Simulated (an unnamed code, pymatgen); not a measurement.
# Powder pattern of MnCd2AgS4

Space group I-42m (no. 121), a = 5.7627 Å, c = 11.4666 Å.

| site | atom | x | y | z |
| --- | --- | --- | --- | --- |
| 4d | Cd | 1/2 | 0 | 1/4 |
| 2a | Ag | 0 | 0 | 0 |
| 2b | Mn | 1/2 | 1/2 | 0 |
| 8i | S | 0.7321 | 0.2679 | 0.1161 |

A made-up structure: cell and coordinates come from a PBE relaxation of a made-up starting structure.

Q: Which lines appear with X-rays of λ = 0.1173 Å between 2° and 4°, and how strong are they (lines of intensity 0.5 or more; no thermal factor)?

| 2θ (°) | d (Å) | I | hkl |
| --- | --- | --- | --- |
| 2.024 | 3.3214 | 100.0 | 112 |
| 2.110 | 3.1852 | 2.1 | 103 |
| 2.333 | 2.8813 | 14.2 | 200 |
| 2.345 | 2.8666 | 7.0 | 004 |
| 2.611 | 2.5745 | 1.7 | 202 |
| 2.673 | 2.5144 | 2.7 | 211 |
| 2.867 | 2.3446 | 1.1 | 114 |
| 3.146 | 2.1368 | 1.1 | 213 |
| 3.155 | 2.1308 | 0.9 | 105 |
| 3.299 | 2.0374 | 21.2 | 220 |
| 3.308 | 2.0322 | 42.2 | 204 |
| 3.548 | 1.8945 | 1.0 | 301 |
| 3.689 | 1.8223 | 0.5 | 310 |
| 3.871 | 1.7367 | 34.1 | 312 |
| 3.885 | 1.7303 | 16.9 | 116 |

The strongest lines are 112 at 2.02°, 204 at 3.31° and 312 at 3.87°. Calculated with pymatgen: kinematic powder X-ray diffraction, neutral independent atoms without anomalous dispersion, Lorentz-polarisation factor of an unpolarised beam without monochromator.

Intensity goes as |F|² × multiplicity × Lorentz-polarisation factor, with F = Σ f exp(−B s²) × Σ exp 2πi(hx + ky + lz) over the elements, s = sin θ/λ (f in electrons):

| hkl | s (Å⁻¹) | Cd: f·T × phase sum | Ag: f·T × phase sum | Mn: f·T × phase sum | S: f·T × phase sum | abs F | m | LP | I |
| --- | --- | --- | --- | --- | --- | --- | --- | --- | --- |
| 112 | 0.151 | 41.90 × (4.00) | 41.14 × (2.00) | 20.76 × (2.00) | 12.57 × (0.01+7.85i) | 307.8 | 8 | 6408.5 | 100.0 |
| 310 | 0.274 | 34.60 × (-4.00) | 33.77 × (2.00) | 16.55 × (2.00) | 9.46 × (-0.30) | 40.6 | 8 | 1927.5 | 0.5 |
| 213 | 0.234 | 36.93 × (0.00) | 36.13 × (2.00) | 17.87 × (-2.00) | 10.28 × (-0.51-1.45i) | 34.7 | 16 | 2651.2 | 1.0 |

For 112, |F| is 79 % of what all atoms in phase would give; for 213 it is 10 %.

Wall times of the underlying runs (MnCd2AgS4), all on 4 threads of Intel Xeon Platinum 8581C at 2.10GHz (Emerald Rapids), shared host:

| program | run | level | atoms | k-mesh | cutoff | wall time |
| --- | --- | --- | --- | --- | --- | --- |
| pymatgen | X-ray powder pattern | – | – | – | – | 1.4 s |
| unnamed code | cell relaxation | PBE, spin-polarised | 8 | 6×6×6 | 420 eV | 1.8 min |

[A formula made up here can match a known compound.]
